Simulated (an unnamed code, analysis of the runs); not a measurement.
# Scatterers in a linear C chain, part 2 of 3

Aim: how strongly do single defects scatter electrons in this chain?

unnamed code; DFT PBE, plane waves, PAW; relaxation of a chain's period (the session's first sound run).

So far, conductance of the junction (G₀): step 5 (transmission, 20 atoms, spin none) 1.84.

### 6. Landauer integrals, 20 atoms

This step: Landauer integrals over the computed T(E), interpolated linearly between its energies (analysis of the runs above).

Conductance and thermopower are moments of T(E) over the thermal window; sliding the window along E stands for a gate that leaves T(E) rigid.

This step gave:

| Property | Result |
| --- | --- |
| conductance at 300 K, interpolated from T(E) | 1.844 G₀ |
| thermopower at 300 K | 0.01476 μV/K |
| Lorenz number over L0 | 1.0000 |

T(E) held rigid; rough near sharp steps of T(E). Table of conductance at 300 K by shift of the leads' level:

shift of the leads' level (eV), conductance at 300 K (G₀) and a bar from the least value:
```
    -1.65       2.00 ##############################
    -1.55       2.00 ##############################
    -1.45       2.00 ##############################
    -1.40       2.00 ##############################
    -1.30       1.99 #############################
    -1.20       1.98 ###########################
    -1.10       1.97 #########################
    -1.05       1.97 ########################
    -0.95       1.95 #####################
    -0.85       1.94 ##################
    -0.75       1.92 ###############
    -0.65       1.90 ###########
    -0.60       1.90 ##########
    -0.50       1.88 #######
    -0.40       1.87 #####
    -0.30       1.86 ###
    -0.20       1.85 #
    -0.15       1.85 #
    -0.05       1.84 
     0.05       1.84 
     0.15       1.85 #
     0.20       1.85 #
     0.30       1.86 ##
     0.40       1.87 ####
     0.50       1.88 ######
     0.60       1.89 #########
     0.65       1.90 ##########
     0.75       1.91 #############
     0.85       1.93 ################
     0.95       1.94 ###################
     1.05       1.96 ######################
     1.10       1.96 #######################
     1.20       1.98 #########################
     1.30       1.98 ###########################
     1.40       1.99 ############################
     1.45       1.99 #############################
     1.55       2.00 ##############################
     1.65       2.00 ##############################
```

T(E) held rigid; rough near sharp steps of T(E). Thermopower at 300 K against shift of the leads' level:

shift of the leads' level (eV), thermopower at 300 K (μV/K) and a bar from the least value:
```
    -1.65     -0.107 ############
    -1.55     -0.039 ##############
    -1.45      0.060 ################
    -1.40      0.118 #################
    -1.30      0.241 ####################
    -1.20      0.362 #######################
    -1.10      0.468 ##########################
    -1.05      0.513 ###########################
    -0.95      0.583 #############################
    -0.85      0.622 ##############################
    -0.75      0.630 ##############################
    -0.65      0.609 #############################
    -0.60      0.589 #############################
    -0.50      0.531 ############################
    -0.40      0.452 ##########################
    -0.30      0.357 #######################
    -0.20      0.250 #####################
    -0.15      0.193 ###################
    -0.05      0.075 ################
     0.05     -0.045 #############
     0.15     -0.163 ##########
     0.20     -0.220 #########
     0.30     -0.327 ######
     0.40     -0.420 ####
     0.50     -0.496 ##
     0.60     -0.551 #
     0.65     -0.569 
     0.75     -0.588 
     0.85     -0.581 
     0.95     -0.549 #
     1.05     -0.496 ##
     1.10     -0.463 ###
     1.20     -0.387 #####
     1.30     -0.302 #######
     1.40     -0.215 #########
     1.45     -0.173 ##########
     1.55     -0.095 ############
     1.65     -0.029 ##############
```

The two levels move by half the bias each and T(E) is held rigid. The current from the zero-bias T(E) by bias:

```
bias (V)  current from the zero-bias T(E) (μA)
   0.000                                     0
   0.100                                  14.3
   0.200                                  28.6
   0.300                                  42.9
   0.400                                  57.2
   0.500                                  71.5
   0.600                                  85.9
   0.700                                   100
   0.800                                   115
   0.900                                   129
   1.000                                   144
   1.100                                   158
   1.200                                   173
   1.300                                   188
   1.400                                   202
   1.500                                   217
   1.600                                   232
   1.700                                   247
   1.800                                   262
   1.900                                   277
   2.000                                   292
```

By hand, Mott's formula: S = −(π²k²T/3e) d ln T/dE, and π²k²T/3e = 7.33 μV/K × eV at 300 K. The computed T is 1.84 at -0.075 eV and 1.84 at +0.065 eV, so d ln T/dE ≈ -0.00287 per eV and S ≈ 0.0210 μV/K, against 0.0148 from the integrals.

The thermopower is 0.0148 μV/K. The Lorenz ratio is 1.00, where the Wiedemann-Franz law gives 1. Moving the level by up to 0.1 eV either way gives -0.10 to 0.13 μV/K.

### 7. The open system, 16 atoms, spin none

This step: DFT PBE, plane waves, PAW; transmission of a junction in a chain (unnamed code).

System of this step: linear C chain, one atom moved sideways, not relaxed. The cell holds 16 atoms: 16 C. Cell: a = 7.500 Å, b = 7.500 Å, c = 20.520 Å, α = 90.0°, β = 90.0°, γ = 90.0°. Regions: held atoms, 8 atoms (8 C); free atoms, 8 atoms (8 C). Vacuum lies along a and b. The structure's axis is c.

The transmission is computed for this geometry in the same way.

input.yaml

```yaml
crystal:
  lattice:
    - [7.5, 0.0, 0.0]
    - [0.0, 7.5, 0.0]
    - [0.0, 0.0, 20.5202488107]
  atoms:
    - { symbol: C, position: [0.5, 0.5, 0.0] }
    - { symbol: C, position: [0.5, 0.5, 0.0625] }
    - { symbol: C, position: [0.5, 0.5, 0.125] }
    - { symbol: C, position: [0.5, 0.5, 0.1875] }
    - { symbol: C, position: [0.5, 0.5, 0.25] }
    - { symbol: C, position: [0.5, 0.5, 0.3125] }
    - { symbol: C, position: [0.5, 0.5, 0.375] }
    - { symbol: C, position: [0.5, 0.5, 0.4375] }
    - { symbol: C, position: [0.553333333, 0.5, 0.5] }
    - { symbol: C, position: [0.5, 0.5, 0.5625] }
    - { symbol: C, position: [0.5, 0.5, 0.625] }
    - { symbol: C, position: [0.5, 0.5, 0.6875] }
    - { symbol: C, position: [0.5, 0.5, 0.75] }
    - { symbol: C, position: [0.5, 0.5, 0.8125] }
    - { symbol: C, position: [0.5, 0.5, 0.875] }
    - { symbol: C, position: [0.5, 0.5, 0.9375] }
kpoints:
  mp_grid: { grid: [1, 1, 6] }
scf:
  occupations: { method: fermi_dirac, width: 0.05 }
hamiltonian:
  xc: pbe
output:
  transmission:
    e_range: [-2, 2]
    de: 0.035
    kmesh: [1, 1]
    reduced_basis: true
    leads: [[15, 0]]
  dos: { projected: true, e_range: [-4, 3] }
  write_potential: true
  write_density: true
  volumetric_format: npy
```

The run is started by

```bash
$ dft run input.yaml --threads 4 --pin off --max-ram 8192MiB --backend cpu --events-out ev --progress --plain --runs-dir out
```

Run time: 17 s. Hardware: 4 threads of Arm Neoverse V1, shared host; peak memory 1.2 GiB.

Numbers from this step:

```
energy at zero smearing                                      : -3998.8268 eV
transmission at the energy nearest the Fermi level, one spin : 1.988
step of the lead's Hamiltonian                               : 4.1 meV
conductance of the junction                                  : 1.988 G₀
```

The transmission, one spin by energy, zero at the Fermi level:

```
energy (eV)  transmission, one spin
     -2.000                    1.99
     -1.790                    1.99
     -1.615                    1.99
     -1.405                    1.99
     -1.195                    1.99
     -0.985                    1.99
     -0.810                    1.99
     -0.600                    1.99
     -0.390                    1.99
     -0.215                    1.99
     -0.005                    1.99
      0.205                    1.99
      0.415                    1.98
      0.590                    1.98
      0.800                    1.97
      1.010                    1.97
      1.185                    1.96
      1.395                    1.95
      1.605                    1.95
      1.815                    1.94
```

The open channels of the lead, one spin stays at 2 for energy from -2 to 1.99 eV.

Projected DOS an atom over height of the atomic layer and energy from the Fermi level. Layers: C C C C C C C C C C C C C C C C (hydrogen named only where alone); broadened by a Gaussian of 0.15 eV, since few k-points sample the long cell.

Ten even steps from '_' (0.131 states/eV) to '@' (0.488 states/eV), each cell a mean:
```
______________......____________
__..__..__..__..--..__..__..__..
__::__::........==........::__::
..::............--............::
..::..::......::--::......::..::
__..__..__..__::::::__..__..__..
................::..............
::..::..::..::::==::::..::..::..
::..::..::::::::==::::::::..::..
::..::::::::::::--::::::::::::..
::..::..::::..::--::..::::..::..
::::::::::::::::==::::::::::::::
::--::::::::::--++--::::::::::--
--------::--::--++--::--::------
::----::----::--==--::----::----
::------------==++==------------
--====--====--==**==--====--====
--====--====--==##==--====--====
==========----++**++----========
**==--**++--++******++--++**--==
%%++--**##====%%@@%%====##**--++
++==--++++--==##%%##==--++++--==
```
Columns: height of the atomic layer (Å) from 0 to 19.2; rows upwards: energy from the Fermi level (eV) from -3.98 to 1.47.

The conductance is 1.99 G₀, with 2 channels a spin open in the lead. The lead's Hamiltonian steps by 4.1 meV, which the program lets pass, though it counts in the error estimate.

### 8. Landauer integrals, 16 atoms

This step: Landauer integrals over the computed T(E), interpolated linearly between its energies (analysis of the runs above).

This step gave:

* conductance at 300 K, interpolated from T(E): 1.988 G₀
* thermopower at 300 K: 0.03300 μV/K
* Lorenz number over L0: 0.9994

T(E) held rigid; rough near sharp steps of T(E). Conductance at 300 K against shift of the leads' level:

```
shift of the leads' level (eV)  conductance at 300 K (G₀)
                         -1.65                       1.99
                         -1.55                       1.99
                         -1.40                       1.99
                         -1.30                       1.99
                         -1.20                       1.99
                         -1.10                       1.99
                         -0.95                       1.99
                         -0.85                       1.99
                         -0.75                       1.99
                         -0.65                       1.99
                         -0.50                       1.99
                         -0.40                       1.99
                         -0.30                       1.99
                         -0.15                       1.99
                         -0.05                       1.99
                          0.05                       1.99
                          0.15                       1.99
                          0.30                       1.98
                          0.40                       1.98
                          0.50                       1.98
                          0.65                       1.98
                          0.75                       1.98
                          0.85                       1.97
                          0.95                       1.97
                          1.10                       1.96
                          1.20                       1.96
                          1.30                       1.96
                          1.40                       1.95
                          1.55                       1.95
                          1.65                       1.94
```

T(E) held rigid; rough near sharp steps of T(E). Table of thermopower at 300 K by shift of the leads' level:

```
shift of the leads' level (eV)  thermopower at 300 K (μV/K)
                         -1.65                      0.00201
                         -1.55                      0.00260
                         -1.40                      0.00252
                         -1.30                      0.00206
                         -1.20                      0.00165
                         -1.10                      0.00146
                         -0.95                      0.00161
                         -0.85                      0.00245
                         -0.75                      0.00374
                         -0.65                      0.00540
                         -0.50                      0.00934
                         -0.40                       0.0127
                         -0.30                       0.0167
                         -0.15                       0.0240
                         -0.05                       0.0298
                          0.05                       0.0364
                          0.15                       0.0435
                          0.30                       0.0556
                          0.40                       0.0642
                          0.50                       0.0732
                          0.65                       0.0869
                          0.75                       0.0959
                          0.85                        0.105
                          0.95                        0.113
                          1.10                        0.125
                          1.20                        0.132
                          1.30                        0.138
                          1.40                        0.145
                          1.55                        0.154
                          1.65                        0.160
```

The two levels move by half the bias each and T(E) is held rigid. The current from the zero-bias T(E) by bias:

```
bias (V)  current from the zero-bias T(E) (μA)
   0.000                                     0
   0.100                                  15.4
   0.200                                  30.8
   0.300                                  46.2
   0.400                                  61.6
   0.500                                  77.0
   0.600                                  92.4
   0.700                                   108
   0.800                                   123
   0.900                                   139
   1.000                                   154
   1.100                                   169
   1.200                                   185
   1.300                                   200
   1.400                                   215
   1.500                                   231
   1.600                                   246
   1.700                                   262
   1.800                                   277
   1.900                                   292
   2.000                                   308
```

The thermopower is 0.0330 μV/K. The Lorenz ratio is 1.00, where the Wiedemann-Franz law gives 1. Moving the level by up to 0.1 eV either way gives 0.027 to 0.040 μV/K.

### 9. Relaxing the junction, 17 atoms, spin collinear, defect N placed at the side, top site

This step: DFT PBE, plane waves, PAW; relaxation of a junction in a chain, ends held (unnamed code).

System of this step: linear C chain, N placed at the side, top site. The cell holds 17 atoms: 16 C and 1 N. Cell: a = 7.500 Å, b = 7.500 Å, c = 20.520 Å, α = 90.0°, β = 90.0°, γ = 90.0°. Regions: held atoms, 7 atoms (7 C); free atoms, 10 atoms (9 C and 1 N). Vacuum lies along a and b. The structure's axis is c.

10 atoms at the defect are free to relax, while 7 stay where the perfect chain has them, so that the ends still repeat as a lead.

input.yaml: that of step 7 with these lines changed.

```diff
@@ -14,3 +14,3 @@
     - { symbol: C, position: [0.5, 0.5, 0.4375] }
-    - { symbol: C, position: [0.553333333, 0.5, 0.5] }
+    - { symbol: C, position: [0.5, 0.5, 0.5] }
     - { symbol: C, position: [0.5, 0.5, 0.5625] }
@@ -22,4 +22,7 @@
     - { symbol: C, position: [0.5, 0.5, 0.9375] }
+    - { symbol: "N", position: [0.5, 0.69012, 0.5], spin: 0.3 }
+magnetization:
+  spin_polarized: true
 kpoints:
-  mp_grid: { grid: [1, 1, 6] }
+  mp_grid: { grid: [1, 1, 3] }
 scf:
@@ -28,12 +31,5 @@
   xc: pbe
-output:
-  transmission:
-    e_range: [-2, 2]
-    de: 0.035
-    kmesh: [1, 1]
-    reduced_basis: true
-    leads: [[15, 0]]
-  dos: { projected: true, e_range: [-4, 3] }
-  write_potential: true
-  write_density: true
-  volumetric_format: npy
+relax:
+  constraints: [{ sites: [0, 1, 2, 3, 13, 14, 15] }]
+  f_tol: 0.03
+  max_steps: 40
```

It took 2.3 min on 4 threads; peak memory 1.5 GiB.

Step by step:

```
step  energy less that of the first step (eV)  largest force component (eV/Å)
   1                                   0.0000                          4.6629
   2                                  -0.2802                          3.2378
   3                                  -0.5361                          3.0350
   4                                  -0.8276                          2.7654
   5                                  -1.2080                          2.1860
   6                                  -1.5689                          1.1483
   7                                  -1.6320                          0.4587
   8                                  -1.6457                          0.1755
   9                                  -1.6492                          0.3105
  10                                  -1.6505                          0.0551
  11                                  -1.6506                          0.0230
```

Forces are held to the 4 operations that the run works with; a distortion that breaks them can't arise in this run.

The atoms that moved most (Å):

```
atom     dx     dy      dz  length
  C9  0.000  1.022   0.000   1.022
 N17  0.000  0.879   0.000   0.879
 C10  0.000  0.423   0.014   0.423
  C8  0.000  0.423  -0.014   0.423
  C7  0.000  0.291   0.028   0.293
 C11  0.000  0.291  -0.028   0.293
 C12  0.000  0.134   0.001   0.134
  C6  0.000  0.134  -0.001   0.134
```

This step gave:

```
energy at zero smearing : -4380.4027 eV
total moment            : 0.9811 μB
absolute moment         : 3.582 μB
```

Site moment by atom:

```
atom  site moment (μB)
  C1            -0.048
  C2             0.098
  C3            -0.046
  C4             0.101
  C5            -0.042
  C6             0.092
  C7            -0.037
  C8             0.070
  C9            -0.002
 C10             0.070
 C11            -0.037
 C12             0.092
 C13            -0.042
 C14             0.101
 C15            -0.046
 C16             0.098
 N17            -0.215
```

The largest force component on a free atom ends at 0.023 eV/Å, under the limit of 0.03. N ends nearest to C at 1.28 Å; its sphere holds -0.21 μB. 1 atom of the wire itself, hydrogen apart, moved by over 0.45 Å, up to 1.02 Å.

(Continued in part 3 of 3.)

[Logs are printed without paths, hosts, clocks, repeated set-up lines and the standing remarks that a program may print on its own settings, such as how far it seeks lower states.]

[Hosts, paths, dates, database ids (printed as entryN), source tags and the programs' standing remarks are cut or masked in the printed files.]
